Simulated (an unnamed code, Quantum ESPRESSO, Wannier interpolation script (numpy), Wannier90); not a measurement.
## honeycomb sheet of GaSb: intrinsic spin Hall effect

Aim: the intrinsic spin Hall conductivity of honeycomb sheet of GaSb and its change with filling.

Calculated with the unnamed code; PBE, plane waves, spinors with spin–orbit coupling; Wannier interpolation.

Most raw output is cut from this account.

## 1. Starting point

The cell holds 2 atoms: 1 Ga and 1 Sb. Cell: a = 4.400 Å, b = 4.400 Å, c = 13.600 Å, α = 90.0°, β = 90.0°, γ = 120.0°. own sheet built from covalent radii, 13 A of vacuum; start for a relaxation. Vacuum lies along c.

 

## 2. Coarse relaxation

The built sheet is only a guess, so atoms and in-plane cell are relaxed first, cheaply: no spin–orbit coupling and a coarse mesh. The height of the cell is held.

The input, input.yaml:

```yaml
crystal:
  lattice:
    - [4.39958, 0.0, 0.0]
    - [-2.19979, 3.810148, 0.0]
    - [0.0, 0.0, 13.6]
  atoms:
    - { symbol: Ga, position: [0.33333333, 0.66666667, 0.52205882] }
    - { symbol: Sb, position: [0.66666667, 0.33333333, 0.47794118] }
kpoints:
  mp_grid: { grid: [5, 5, 1] }
scf:
  occupations: { method: fermi_dirac, width: 0.05 }
  max_iter: 100
hamiltonian:
  xc: pbe
relax:
  adjacent_minimum: "off"
  f_tol: 0.05
  max_steps: 40
  cell: { fix: [c, alpha, beta] }
```

Run with:

```bash
$ dft run input.yaml --threads 4 --pin off --max-ram 10240MiB --backend cpu --events-out ev --progress --plain --runs-dir out
```

It took 2.1 s on 4 threads of Arm Neoverse V2, shared host; peak memory 0.45 GiB; 7.1 s of CPU time.

The steps of the relaxation:

| step | energy less that of the first step (eV) | largest force component (eV/Å) | pressure (GPa) | volume (Å³) |
| --- | --- | --- | --- | --- |
| 1 | 0.0000 | 0.2146 | 0.01 | 227.98 |
| 2 | -0.0063 | 0.1701 | -0.06 | 224.92 |
| 3 | -0.0112 | 0.0182 | 0.00 | 225.95 |
| 4* | -0.0111 | 0.0181 | 0.00 | 225.95 |

Relaxation steps marked * repeat the geometry before them on a plane-wave basis chosen anew for their cell, so energy and pressure can jump there.

Forces are held to the 6 operations that the run works with; a distortion that breaks them can't arise in this run.

| cell as run | before | after | change |
| --- | --- | --- | --- |
| a (Å) | 4.400 | 4.380 | -0.4 % |
| b (Å) | 4.400 | 4.380 | -0.4 % |

The atoms that moved most (Å, along periodic axes as changes of fractional coordinates times the final cell, across vacuum about the mean position):

| atom | dx | dy | dz | length |
| --- | --- | --- | --- | --- |
| Ga1 | 0.000 | 0.000 | 0.046 | 0.046 |
| Sb2 | 0.000 | 0.000 | -0.046 | 0.046 |

Final coordinates:

```
Ga Sb
1.0
     4.37998    0.00000    0.00000
    -2.18999    3.79317    0.00000
     0.00000    0.00000   13.60000
Ga Sb
1 1
Direct
  0.33333 0.66667 0.52541
  0.66667 0.33333 0.47459
```

## 3. Relaxation

A finer mesh and a tighter force limit carry the relaxation on; a new start also renews the basis for the changed cell.

The input, input.yaml:

```yaml
crystal:
  lattice:
    - [4.3799769341, 0.0, 0.0]
    - [-2.1899884671, 3.7931712929, 0.0]
    - [0.0, 0.0, 13.6]
  atoms:
    - { symbol: Ga, position: [0.3333333333, 0.6666666667, 0.5254061279] }
    - { symbol: Sb, position: [0.6666666667, 0.3333333333, 0.4745938721] }
kpoints:
  mp_grid: { grid: [6, 6, 1] }
scf:
  occupations: { method: fermi_dirac, width: 0.05 }
  max_iter: 100
hamiltonian:
  xc: pbe
relax:
  adjacent_minimum: "off"
  f_tol: 0.01
  max_steps: 60
  cell: { fix: [c, alpha, beta] }
```

It took 2.4 s on 4 threads; peak memory 0.46 GiB; 8.4 s of CPU time.

Little changed from the start: no atom moved by 0.005 Å and no cell edge by 0.1 %.

## 4. Self-consistent run

Without spin–orbit coupling the spin Hall conductivity of a non-magnetic crystal vanishes, so the run uses two-component states. It also sets the energy scale for the windows of the Wannier step. A path through the zone is solved too, as a test for the model.

The input, input.yaml:

```yaml
crystal:
  lattice:
    - [4.3761064153, 0.0, 0.0]
    - [-2.1880532077, 3.7898193253, 0.0]
    - [0.0, 0.0, 13.6]
  atoms:
    - { symbol: Ga, position: [0.3333333333, 0.6666666667, 0.5256483233] }
    - { symbol: Sb, position: [0.6666666667, 0.3333333333, 0.4743516767] }
kpoints:
  mp_grid: { grid: [6, 6, 1] }
  band_path:
    path:
      - [0.0, 0.0, 0.0]
      - [0.5, 0.0, 0.0]
      - [0.3333333333, 0.3333333333, 0.0]
      - [0.0, 0.0, 0.0]
    npoints: 15
scf:
  occupations: { method: fermi_dirac, width: 0.05 }
  n_extra_bands: 10
  max_iter: 120
hamiltonian:
  xc: pbe
magnetization:
  noncollinear: true
  spin_orbit: true
output:
  write_bands: true
  eigenvalues: true
checkpoint:
  write: ck
```

Elapsed: 14 s, on 4 threads; peak memory 1 GiB.

This step gave:

| Property | Result |
| --- | --- |
| Fermi energy | -1.335 eV |
| gap, the smaller of mesh and path | 0.668 eV |

The run, held to time reversal, converged; its Fermi energy lies at -1.34 eV on this program's zero.

## 5. Topological invariants

The run restarts from the converged density, follows the filled states over planes of the zone, and reads parities where the symmetry of the state allows it.

input.yaml, the sections that differ from step 4:

```yaml
kpoints:
  mp_grid: { grid: [6, 6, 1] }
checkpoint:
  read: ck
output:
  topological_invariants: true
# crystal, scf, hamiltonian, magnetization: as in step 4
```

The job ended after 12 s (4 threads; peak memory 1 GiB).

Planes of the zone:

| normal | place | result |
| --- | --- | --- |
| b3 | centre | ν = 0 |

The Z₂ index is 0: no edge states are protected by time reversal.

## 6. Overlaps and projections

The dense sums are done on a tight-binding model made from this coarse mesh. The frozen window covers the Fermi energy, where the model has to be best; the outer window reaches high to give the trial orbitals states to project on.

Trial orbitals: Ga 4s, Ga 4p, Sb 5s and Sb 5p (16 spinor functions). The windows are counted from the Fermi energy of the run before: outer to 11.0 eV above it, frozen to 3.3 eV.

Changes to input.yaml since step 5:

```diff
@@ -22,2 +22,10 @@
 output:
-  topological_invariants: true
+  wannier:
+    kmesh: [4, 4, 1]
+    projections:
+      - { species: Ga, l: s, shell: 4 }
+      - { species: Ga, l: p, shell: 4 }
+      - { species: Sb, l: s, shell: 5 }
+      - { species: Sb, l: p, shell: 5 }
+    seedname: w
+    disentanglement: { window: [-11.85, 9.62], frozen_window: [-11.85, 2.0] }
```

Elapsed: 17 s, on 4 threads; peak memory 0.98 GiB.

The run wrote the overlaps, projections and energies for the next step.

## 7. Interpolation on dense meshes

The spin Berry curvature peaks sharply where spin–orbit coupling splits states near the Fermi energy, so the sum is repeated on finer meshes, and a temperature smooths the occupation step.

A script picks the subspace from the projections, lowers the spread by a short descent, and takes spin and orbital operators from the orthonormalised projections. Pairs of states closer than 0.02 eV are damped in the spin and orbital sums (the key broadening serves the optics alone). Meshes are rounded to multiples of the Wannier mesh, and the results are averaged over the point group, which imposes its zeros and equalities. The tops of the windows are set anew from the energies on the Wannier mesh. The cell holds 13.6 Å along the normal, vacuum included. Logs give S/cm of that cell; tables and results give the sheet's conductance, and components with a current or field along the normal have no meaning.

The input, berry.in:

```
seed = w
model = projections
fermi_energy = -1.33576
temperature = 100
threads = 4
meshes = 44 44 1  92 92 1  140 140 1
reduce_mesh = true
outer_window = -11.85 9.38
frozen_window = -11.85 2.00
subspace_iterations = 15
spread_steps = 150
start = atomic
broadening = 0.1
plane = -0.5 -0.5 -0.0  1 0 0  0 1 0
plane_points = 61
bands_file = bands.tsv
path = 0 0 0  0.5 -0 -0  0.33333333 0.33333333 -0  0 0 0
check_window = 1.83
```

Run with:

```bash
$ python berry.py berry.in
```

Elapsed: 2.1 s, on 4 threads; peak memory 0.1 GiB.

The model misses the run's bands near the Fermi energy by more than 50 meV r.m.s. or 400 meV, so its sums are not taken as properties.

Read from the output:

| Property | Result |
| --- | --- |
| least singular value of the projections | 0.3578 |
| miss along the path near the Fermi energy, r.m.s. | 0.05716 eV |
| miss along the path near the Fermi energy, largest | 0.2775 eV |

## 8. Outcome

```yaml
hall_conductivities: none obtained
```

**Reading.** No Hall value is taken from this chain: the model missed its limits, as told above.

[Logs and program files are shortened in this print: banners, set-up blocks, solver, clock and traceback lines can be left out without a mark of their own.]

[Logs are printed without paths, hosts, clocks, repeated set-up lines and the standing remarks that a program may print on its own settings, such as how far it seeks lower states.]

[Hosts, paths, dates, database ids (printed as entryN), source tags and the programs' standing remarks are cut or masked in the printed files.]

[Where a cell is said to come from a database of computed structures, the database is the Materials Project.]

[Lattice constants of own cells that a recipe calls measured were typed without a cited source.]

[This study's Quantum ESPRESSO runs used version 7.5.]
